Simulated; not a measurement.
## BaGeSe3 (model cell, started as cubic perovskite with Ge in the octahedra): modes against epitaxial strain

Does biaxial strain drive a mode of BaGeSe3 (model cell, started as cubic perovskite with Ge in the octahedra) soft?

Method: DFT LDA, scalar-relativistic, plane waves, PAW.

Most raw output is cut from this account.

The structure was built from a prototype and need not be the compound's stable phase.

## Step 1: Set-up

The structure is cubic, space group Pm-3m (No. 221). The conventional cell has a = 4.920 Å, b = 4.920 Å, c = 4.920 Å, α = 90.00°, β = 90.00°, γ = 90.00°. Ba has 12 Se at 3.48 Å nearest. Ge has 6 Se at 2.46 Å nearest. Nearest to Se lie 2 Ge at 2.46 Å and 4 Ba at 3.48 Å. Farther neighbours and most contacts between anions are not listed.

## Step 2: Bringing the structure to rest

The cell and atoms are relaxed, since residual forces and stress would shift the frequencies.

Contents of input.yaml:

```yaml
crystal:
  lattice:
    - [4.9196, 0.0, 0.0]
    - [0.0, 4.9196, 0.0]
    - [0.0, 0.0, 4.9196]
  atoms:
    - { symbol: Ba, position: [0.0, 0.0, 0.0] }
    - { symbol: Ge, position: [0.5, 0.5, 0.5] }
    - { symbol: Se, position: [0.5, 0.5, 0.0] }
    - { symbol: Se, position: [0.5, 0.0, 0.5] }
    - { symbol: Se, position: [0.0, 0.5, 0.5] }
kpoints:
  mp_grid: { grid: [6, 6, 6] }
hamiltonian:
  xc: lda
scf:
  occupations: { method: gaussian, width: 0.1 }
output:
  forces: true
  stress: true
  eigenvalues: true
  write_density: true
  write_potential: true
  elf: true
  volumetric_format: npy
relax:
  adjacent_minimum: "off"
  f_tol: 0.005
  max_steps: 80
  cell: { stress_tol: 0.05 }
```

Started as:

```bash
$ dft run input.yaml --threads 8 --pin off --max-ram 14336MiB --backend cpu --events-out ev --progress --plain --runs-dir out
```

Elapsed: 19 s, on 8 threads of Arm Neoverse N1, shared host; peak memory 0.64 GiB.

Relaxation path:

```
step  energy less that of the first step (eV)  largest force component (eV/Å)  pressure (GPa)  volume (Å³)
   1                                   0.0000                          0.0000            4.11       119.07
   2                                  -0.0896                          0.0000           -0.16       126.93
   3                                  -0.0898                          0.0000           -0.02       126.61
  4*                                  -0.0910                          0.0000           -0.02       126.61
```

Relaxation steps marked * repeat the geometry before them on a plane-wave basis chosen anew for their cell, so energy and pressure can jump there.

Forces are held to the 48 operations that the run works with; a distortion that breaks them can't arise in this run.

```
conventional cell, symmetrised  before  after  change
                         a (Å)   4.920  5.021  +2.1 %
                         b (Å)   4.920  5.021  +2.1 %
                         c (Å)   4.920  5.021  +2.1 %
              volume (Å³/atom)   23.81  25.32  +6.3 %
```

Final coordinates:

```xyz
5
Lattice="5.0214 0.0000 0.0000 0.0000 5.0214 0.0000 0.0000 0.0000 5.0214" Properties=species:S:1:pos:R:3 pbc="T T T"
Ba    0.0000    0.0000    0.0000
Ge    2.5107    2.5107    2.5107
Se    2.5107    2.5107    0.0000
Se    2.5107    0.0000    2.5107
Se    0.0000    2.5107    2.5107
```

Numbers from this step:

```yaml
pressure: -0.01850 GPa
volume_per_atom: 25.32 Å³
gap_on_the_k_mesh: 0 eV
```

Valence density in the ac plane at fractional y = 0.500, with atoms of Ge and Se within 0.2 Å of it. It is the smooth field of the valence electrons, not physical close to the nuclei.

Values in e/Å³, 14 rows by 14 columns, each cell a mean:
```
 0  0  0  0  1  2 12 20  6  1  0  0  0  0
 0  0  0  0  0  1  2  3  1  1  0  0  0  0
 0  0  0  0  0  0  1  1  0  0  0  0  0  0
 0  0  0  0  0  0  0  0  0  0  0  0  0  0
 1  1  0  0  0  0  1  1  1  0  0  0  1  1
 9  3  1  0  0  1  5  8  2  1  0  0  1  6
34  9  1  1  1  2 21 40  8  1  0  1  3 20
20  6  1  0  0  2 12 21  5  1  0  1  2 12
 3  1  1  0  0  1  2  2  1  0  0  0  1  2
 1  0  0  0  0  0  0  1  0  0  0  0  0  1
 0  0  0  0  0  0  0  1  0  0  0  0  0  0
 0  0  0  0  0  1  1  1  1  0  0  0  0  0
 0  0  0  0  0  1  6  9  3  1  0  0  0  0
 0  0  0  0  1  3 20 34  9  1  0  0  0  0
```
Columns run along a (5.0 Å), rows up along c (5.0 Å). Atoms in or near the plane, at fractional coordinates: Ge at (0.50, 0.50), Se at (0.50, 0.00), Se at (0.00, 0.50).

Electrostatic potential energy in the ac plane at fractional y = 0.500, with atoms of Ge and Se within 0.2 Å of it. With pseudopotentials it is smooth inside the atoms' cores, unlike the true potential.

Values in eV, 14 rows by 14 columns, each cell a mean:
```
 13  13  13  11   2 -10  -2   1  -6  -7   8  12  13  13
 13  13  13  12   7  -5 -11 -10 -10   1  10  13  13  13
 12  13  13  13  11   6   0  -2   3   9  12  13  13  12
  7   9  11  12  11   8   4   3   6   9  11  12  10   8
 -8  -4   5  10   8   0 -10 -12  -6   5   9   9   1  -7
 -3  -9  -5   6   3 -14 -26 -27 -22  -6   6   3 -10  -6
  4  -4  -9   3  -2 -21 -29 -29 -27 -12   3  -2 -10   1
  1  -6  -8   4   0 -19 -28 -29 -26 -10   4   0 -11  -2
 -9  -9   1   8   6  -6 -19 -21 -14   0   8   6  -5 -10
  0   4   9  11  10   6   0  -2   3   8  11  11   7   2
 11  12  12  12  11   8   4   3   6  10  12  13  12  11
 13  13  13  12   9   1  -8  -9  -5   5  11  13  13  13
 13  13  13  12   4  -9  -6  -4  -9  -4   9  13  13  13
 13  13  13  11   0  -9   1   4  -3  -8   7  12  13  13
```
Columns run along a (5.0 Å; values clipped at the 3rd and 97th percentile), rows up along c (5.0 Å). Atoms in or near the plane, at fractional coordinates: Ge at (0.50, 0.50), Se at (0.50, 0.00), Se at (0.00, 0.50).

ELF in the ac plane at fractional y = 0.500, with atoms of Ge and Se within 0.2 Å of it. It is the smooth field of the valence electrons, not physical close to the nuclei.

Values, 14 rows by 14 columns, each cell a mean:
```
0.04 0.07 0.27 0.63 0.79 0.76 0.44 0.29 0.62 0.80 0.75 0.47 0.14 0.05
0.17 0.11 0.14 0.38 0.65 0.74 0.70 0.66 0.73 0.72 0.55 0.24 0.11 0.14
0.54 0.37 0.17 0.16 0.36 0.57 0.67 0.69 0.63 0.49 0.25 0.13 0.24 0.47
0.78 0.68 0.40 0.18 0.21 0.38 0.50 0.52 0.46 0.30 0.17 0.25 0.55 0.75
0.81 0.78 0.63 0.38 0.30 0.35 0.37 0.37 0.37 0.33 0.30 0.49 0.72 0.80
0.55 0.69 0.71 0.55 0.40 0.34 0.17 0.12 0.25 0.37 0.46 0.63 0.73 0.62
0.16 0.48 0.71 0.62 0.44 0.27 0.03 0.10 0.12 0.37 0.52 0.69 0.66 0.29
0.33 0.58 0.71 0.60 0.43 0.30 0.07 0.03 0.17 0.37 0.50 0.67 0.70 0.44
0.74 0.76 0.68 0.47 0.35 0.35 0.30 0.27 0.34 0.35 0.38 0.57 0.74 0.76
0.81 0.75 0.53 0.26 0.23 0.35 0.43 0.44 0.40 0.30 0.21 0.36 0.65 0.79
0.69 0.53 0.26 0.14 0.26 0.47 0.60 0.62 0.55 0.38 0.18 0.16 0.38 0.63
0.32 0.20 0.13 0.26 0.53 0.68 0.71 0.71 0.71 0.63 0.40 0.17 0.14 0.27
0.07 0.08 0.20 0.53 0.75 0.76 0.58 0.48 0.69 0.78 0.68 0.37 0.11 0.07
0.03 0.07 0.32 0.69 0.81 0.74 0.33 0.16 0.55 0.81 0.78 0.54 0.17 0.04
```
Columns run along a (5.0 Å), rows up along c (5.0 Å). Atoms in or near the plane, at fractional coordinates: Ge at (0.50, 0.50), Se at (0.50, 0.00), Se at (0.00, 0.50).

In this step the volume went from 23.81 to 25.32 Å³/atom.

## Step 3: Tight relaxation

Phonons need a cell at rest on their own settings, so the relaxation is repeated with tight tolerances on forces and stress on the k mesh and occupations of the first response run.

Contents of input.yaml:

```yaml
crystal:
  lattice:
    - [5.0214181767, 0.0, 0.0]
    - [0.0, 5.0214181767, 0.0]
    - [0.0, 0.0, 5.0214181767]
  atoms:
    - { symbol: Ba, position: [0.0, 0.0, 0.0] }
    - { symbol: Ge, position: [0.5, 0.5, 0.5] }
    - { symbol: Se, position: [0.5, 0.5, 0.0] }
    - { symbol: Se, position: [0.5, 0.0, 0.5] }
    - { symbol: Se, position: [0.0, 0.5, 0.5] }
kpoints:
  mp_grid: { grid: [6, 6, 6] }
hamiltonian:
  xc: lda
scf:
  occupations: { method: methfessel_paxton, width: 0.15 }
output:
  forces: true
  stress: true
  eigenvalues: true
relax:
  adjacent_minimum: "off"
  f_tol: 0.001
  max_steps: 60
  cell: { stress_tol: 0.01 }
```

The job ended after 16 s (8 threads; peak memory 0.64 GiB).

Little changed from the start: no atom moved by 0.005 Å and no cell edge by 0.1 %.

This step gave:

| Quantity | Value |
| --- | --- |
| pressure | 0.001989 GPa |
| volume per atom | 25.31 Å³ |

The forces vanish by symmetry and the pressure is 0.002 GPa, within the tolerances set. The cell now holds 25.31 Å³/atom.

## Step 4: Modes under strain, biaxial strain 0 %

The zone-centre modes at this strain show which mode softens. No field response is asked, since the mesh shows no gap.

input.yaml, the sections that differ from step 3:

```yaml
crystal:
  lattice:
    - [5.0205366935, 0.0, 0.0]
    - [0.0, 5.0205366935, 0.0]
    - [0.0, 0.0, 5.0205366935]
  atoms:
    - { symbol: Ba, position: [0.0, 0.0, 0.0] }
    - { symbol: Ge, position: [0.5, 0.5, 0.5] }
    - { symbol: Se, position: [0.5, 0.5, 0.0] }
    - { symbol: Se, position: [0.5, 0.0, 0.5] }
    - { symbol: Se, position: [0.0, 0.5, 0.5] }
output:
  eigenvalues: true
phonons:
  method: dfpt
# kpoints, hamiltonian, scf: as in step 3
# relax: removed
```

Run time: 86 s. Hardware: 8 threads; peak memory 1.6 GiB; 6 min of CPU time.

This step gave:

* sum-rule residual before enforcement: 3.20e-5 eV/Å²
* point group: m-3m
* highest optical mode at the zone centre (no LO-TO term): 123.6 cm⁻¹
* lowest optical zone-centre mode: -71.82 cm⁻¹

Patterns of degenerate modes are one choice out of their space. Modes at Γ, with each element's share of the kinetic energy (negative means imaginary):

```
mode  frequency (cm⁻¹)  symmetry  Ba %  Ge %  Se %
   1             -71.8       T1u     0    49    50
   2             -71.8       T1u     0    49    50
   3             -71.8       T1u     0    49    50
   4             -33.0       T2u     0     0   100
   5             -33.0       T2u     0     0   100
   6             -33.0       T2u     0     0   100
   7               0.0  acoustic    31    16    53
   8               0.0  acoustic    31    16    53
   9               0.0  acoustic    31    16    53
  10              61.6       T1u    69     4    27
  11              61.6       T1u    69     4    27
  12              61.6       T1u    69     4    27
  13             123.6       T1u     0    30    70
  14             123.6       T1u     0    30    70
  15             123.6       T1u     0    30    70
```

Displacements in mode 2 (-71.8 cm⁻¹), the largest set to 1:
```
Ba1 -0.07  0.00  0.00
Ge2  1.00  0.01 -0.04
Se3 -0.61 -0.01 -0.02
Se4 -0.61  0.00  0.03
Se5  0.42 -0.01  0.03
```

Displacements in mode 15 (123.6 cm⁻¹), the largest set to 1:
```
Ba1  0.00  0.00  0.00
Ge2 -0.70  0.00  0.00
Se3 -0.18  0.00  0.00
Se4 -0.18  0.00  0.00
Se5  1.00  0.00  0.00
```

At this strain the lowest optical mode is imaginary, 71.8i cm⁻¹, so the energy falls along it, and the highest optical one lies at 124 cm⁻¹.

## Step 5: Relaxing under biaxial strain, biaxial strain -3 %

The plane of a and b is compressed by 3 % and clamped, as on a substrate, and the third edge and the atoms relax.

input.yaml, as its differences from that of step 4:

```diff
@@ -2,4 +2,4 @@
   lattice:
-    - [5.0205366935, 0.0, 0.0]
-    - [0.0, 5.0205366935, 0.0]
+    - [4.8699205927, 0.0, 0.0]
+    - [0.0, 4.8699205927, 0.0]
     - [0.0, 0.0, 5.0205366935]
@@ -18,4 +18,9 @@
 output:
+  forces: true
+  stress: true
   eigenvalues: true
-phonons:
-  method: dfpt
+relax:
+  adjacent_minimum: "off"
+  f_tol: 0.001
+  max_steps: 60
+  cell: { stress_tol: 0.02, fix: [a, b, gamma] }
```

It took 41 s on 8 threads; peak memory 0.69 GiB.

Relaxation path:

```
step  energy less that of the first step (eV)  largest force component (eV/Å)  pressure (GPa)  volume (Å³)
   1                                   0.0000                          0.0000            4.17       119.07
   2                                  -0.0177                          0.0000            3.07       120.97
   3                                  -0.0190                          0.0000            2.71       121.66
   4                                  -0.0191                          0.0000            2.67       121.73
  5*                                  -0.0195                          0.0000            2.67       121.73
```

Relaxation steps marked * repeat the geometry before them on a plane-wave basis chosen anew for their cell, so energy and pressure can jump there.

The run keeps the 16 symmetry operations that it works with, so distortions that break them were not tested.

```
conventional cell, symmetrised  before  after  change
                         a (Å)   4.870  4.870  -0.0 %
                         b (Å)   4.870  4.870  -0.0 %
                         c (Å)   5.021  5.133  +2.2 %
              volume (Å³/atom)   23.81  24.35  +2.2 %
```

Final coordinates:

```xyz
5
Lattice="4.8699 0.0000 0.0000 0.0000 4.8699 0.0000 0.0000 0.0000 5.1327" Properties=species:S:1:pos:R:3 pbc="T T T"
Ba    0.0000    0.0000    0.0000
Ge    2.4350    2.4350    2.5663
Se    2.4350    2.4350    0.0000
Se    2.4350    0.0000    2.5663
Se    0.0000    2.4350    2.5663
```

The clamped plane carries a mean stress of 4.00 GPa, while the normal stress is relaxed to 0.00 GPa.

## Step 6: Modes under strain, biaxial strain -3 %

input.yaml, the sections that differ from step 5:

```yaml
crystal:
  lattice:
    - [4.8699205927, 0.0, 0.0]
    - [0.0, 4.8699205927, 0.0]
    - [0.0, 0.0, 5.132669392]
  atoms:
    - { symbol: Ba, position: [0.0, 0.0, 0.0] }
    - { symbol: Ge, position: [0.5, 0.5, 0.5] }
    - { symbol: Se, position: [0.5, 0.5, 0.0] }
    - { symbol: Se, position: [0.5, 0.0, 0.5] }
    - { symbol: Se, position: [0.0, 0.5, 0.5] }
output:
  eigenvalues: true
phonons:
  method: dfpt
# kpoints, hamiltonian, scf: as in step 5
# relax: removed
```

Run time: 3.1 min. Hardware: 8 threads; peak memory 1.5 GiB; 11 min of CPU time.

At this strain the lowest optical mode is imaginary, 117.8i cm⁻¹, so the energy falls along it, and the highest optical one lies at 212 cm⁻¹.

## Step 7: Relaxing under biaxial strain, biaxial strain -2 %

The plane of a and b is compressed by 2 % and clamped, as on a substrate, and the third edge and the atoms relax.

input.yaml, as its differences from that of step 6:

```diff
@@ -2,5 +2,5 @@
   lattice:
-    - [4.8699205927, 0.0, 0.0]
-    - [0.0, 4.8699205927, 0.0]
-    - [0.0, 0.0, 5.132669392]
+    - [4.9201259597, 0.0, 0.0]
+    - [0.0, 4.9201259597, 0.0]
+    - [0.0, 0.0, 5.0205366935]
   atoms:
@@ -18,4 +18,9 @@
 output:
+  forces: true
+  stress: true
   eigenvalues: true
-phonons:
-  method: dfpt
+relax:
+  adjacent_minimum: "off"
+  f_tol: 0.001
+  max_steps: 60
+  cell: { stress_tol: 0.02, fix: [a, b, gamma] }
```

It took 41 s on 8 threads; peak memory 0.69 GiB.

Step by step:

```
step  energy less that of the first step (eV)  largest force component (eV/Å)  pressure (GPa)  volume (Å³)
   1                                   0.0000                          0.0000            2.62       121.54
   2                                  -0.0072                          0.0000            1.95       122.77
   3                                  -0.0077                          0.0000            1.73       123.22
   4                                  -0.0077                          0.0000            1.71       123.25
  5*                                  -0.0079                          0.0000            1.71       123.25
```

Relaxation steps marked * repeat the geometry before them on a plane-wave basis chosen anew for their cell, so energy and pressure can jump there.

The run keeps the 16 symmetry operations that it works with, so distortions that break them were not tested.

```
conventional cell, symmetrised  before  after  change
                         a (Å)   4.920  4.920  +0.0 %
                         b (Å)   4.920  4.920  +0.0 %
                         c (Å)   5.021  5.091  +1.4 %
              volume (Å³/atom)   24.31  24.65  +1.4 %
```

The relaxed structure:

```xyz
5
Lattice="4.9201 0.0000 0.0000 0.0000 4.9201 0.0000 0.0000 0.0000 5.0913" Properties=species:S:1:pos:R:3 pbc="T T T"
Ba    0.0000    0.0000    0.0000
Ge    2.4601    2.4601    2.5457
Se    2.4601    2.4601    0.0000
Se    2.4601    0.0000    2.5457
Se    0.0000    2.4601    2.5457
```

The clamped plane carries a mean stress of 2.57 GPa, while the normal stress is relaxed to 0.00 GPa.

## Step 8: Modes under strain, biaxial strain -2 %

input.yaml, the sections that differ from step 7:

```yaml
crystal:
  lattice:
    - [4.9201259597, 0.0, 0.0]
    - [0.0, 4.9201259597, 0.0]
    - [0.0, 0.0, 5.0913453266]
  atoms:
    - { symbol: Ba, position: [0.0, 0.0, 0.0] }
    - { symbol: Ge, position: [0.5, 0.5, 0.5] }
    - { symbol: Se, position: [0.5, 0.5, 0.0] }
    - { symbol: Se, position: [0.5, 0.0, 0.5] }
    - { symbol: Se, position: [0.0, 0.5, 0.5] }
output:
  eigenvalues: true
phonons:
  method: dfpt
# kpoints, hamiltonian, scf: as in step 7
# relax: removed
```

Elapsed: 2.9 min, on 8 threads; peak memory 1.6 GiB.

Patterns of degenerate modes are one choice out of their space. Modes at Γ, with each element's share of the kinetic energy (negative means imaginary):

```
mode  frequency (cm⁻¹)  symmetry  Ba %  Ge %  Se %
   1            -100.0       A2u     0    67    33
   2             -66.5        Eu     1    40    59
   3             -66.5        Eu     1    40    59
   4             -24.1       B2u     0     0   100
   5               0.0  acoustic    31    16    53
   6               0.0  acoustic    31    16    53
   7               0.0  acoustic    31    16    53
   8              18.1        Eu     5     6    89
   9              18.1        Eu     5     6    89
  10              66.5       A2u    69     4    27
  11              71.4        Eu    63     2    35
  12              71.4        Eu    63     2    35
  13             107.6       A2u     0    13    87
  14             181.3        Eu     0    36    64
  15             181.3        Eu     0    36    64
```

At this strain the lowest optical mode is imaginary, 100.0i cm⁻¹, so the energy falls along it, and the highest optical one lies at 181 cm⁻¹.

For the lowest optical zone-centre mode, step 4 gave -71.8 cm⁻¹; this run, with biaxial strain -2 %, gives -100 cm⁻¹.

## Step 9: Relaxing under biaxial strain, biaxial strain -1 %

The plane of a and b is compressed by 1 % and clamped, as on a substrate, and the third edge and the atoms relax.

input.yaml, as its differences from that of step 8:

```diff
@@ -2,5 +2,5 @@
   lattice:
-    - [4.9201259597, 0.0, 0.0]
-    - [0.0, 4.9201259597, 0.0]
-    - [0.0, 0.0, 5.0913453266]
+    - [4.9703313266, 0.0, 0.0]
+    - [0.0, 4.9703313266, 0.0]
+    - [0.0, 0.0, 5.0205366935]
   atoms:
@@ -18,4 +18,13 @@
 output:
+  forces: true
+  stress: true
   eigenvalues: true
-phonons:
-  method: dfpt
+  write_density: true
+  write_potential: true
+  elf: true
+  volumetric_format: npy
+relax:
+  adjacent_minimum: "off"
+  f_tol: 0.001
+  max_steps: 60
+  cell: { stress_tol: 0.02, fix: [a, b, gamma] }
```

It took 31 s on 8 threads; peak memory 0.69 GiB.

The steps of the relaxation:

```
step  energy less that of the first step (eV)  largest force component (eV/Å)  pressure (GPa)  volume (Å³)
   1                                   0.0000                          0.0000            1.23       124.03
   2                                  -0.0016                          0.0000            0.93       124.63
   3                                  -0.0017                          0.0000            0.83       124.84
  4*                                  -0.0018                          0.0000            0.83       124.84
```

Relaxation steps marked * repeat the geometry before them on a plane-wave basis chosen anew for their cell, so energy and pressure can jump there.

The run keeps the 16 symmetry operations that it works with, so distortions that break them were not tested.

```
conventional cell, symmetrised  before  after  change
                         a (Å)   4.970  4.970  +0.0 %
                         b (Å)   4.970  4.970  +0.0 %
                         c (Å)   5.021  5.053  +0.7 %
              volume (Å³/atom)   24.81  24.97  +0.7 %
```

The clamped plane carries a mean stress of 1.25 GPa, while the normal stress is relaxed to 0.01 GPa.

(Part 1 of 2 ends here.)

[Logs are printed without paths, hosts, clocks, repeated set-up lines and the standing remarks that a program may print on its own settings, such as how far it seeks lower states.]

[Hosts, paths, dates, database ids (printed as entryN), source tags and the programs' standing remarks are cut or masked in the printed files.]
